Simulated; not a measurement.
Computed results, one entry a study.

**Twisted 2H-MoSe2/1T-TaS2 bilayer, 87.80° (78 atoms): geometry optimisation**

The cell holds 78 atoms: 13 Mo, 26 Se, 13 Ta and 26 S. Cell: a = 11.989 Å, b = 11.989 Å, c = 21.570 Å, α = 90.0°, β = 90.0°, γ = 120.0°. It derives from MoSe2 and TaS2. 2H-MoSe2 (a = 3.29 A) under 1T-TaS2 (a = 3.36 A), bilayer, commensurate cell of 13 unit cells a layer, twist 87.80 deg, both strained to the mean lattice constant; facing atoms 3.17 A apart; 12 A of vacuum; flat layers, displaced by a Gaussian of 0.01 A; then relaxed. Regions: layer 1, 39 atoms (13 Mo and 26 Se); layer 2, 39 atoms (13 Ta and 26 S). Vacuum lies along c.

| Item | Value |
| --- | --- |
| method | Kohn-Sham DFT, PBE+D3(BJ), PAW (set soft_2, large core), plane waves |
| program | unnamed code |
| settings of one run | cutoff 420 eV, 1×1×1 k-mesh, Gaussian occupations, smearing width 0.025 eV |
| cost | 3 runs, 7.9 min in all on 4 threads of AMD EPYC 9R45, shared host (the runs of this entry) |
| notes | This run has no spin polarisation although its electron count is odd. One k-point samples the zone, so gaps and level spacings can miss the band edges. The program’s warnings: datasets by core and xc potential rough in thin density. Levels near the Fermi energy are neither full nor empty under the smearing, so no gap is quoted. The electron count is odd and the run has no spin polarisation, so levels at the top are partly filled by construction. Sampling is at Γ alone, for a cell whose shortest periodic width is 10 Å, which is coarse for a cell with partly filled levels. Spin–orbit coupling is left out, which matters for the levels of the heavy elements. |
| energy change in the relaxation | -35.18 meV/atom |
| r.m.s. displacement | 0.152 Å |
| largest displacement | 0.379 Å |
| free energy per atom | -3642.6851 eV/atom |
| r.m.s. force component | 0.00566 eV/Å |
| wall time of the 3 DFT runs | 7.9 min |

Relaxation lowers the energy by 35.2 meV/atom and moves atoms by 0.15 Å r.m.s.; the r.m.s. force component goes from 0.19 to 0.0057 eV/Å. By the final cutoffs no bond was broken or made. First to last step the energy falls by 2.744 eV; the largest move, 0.38 Å, is that of Ta49.

[Hosts, paths, dates, database ids (printed as entryN), source tags and the programs' standing remarks are cut or masked in the printed files.]
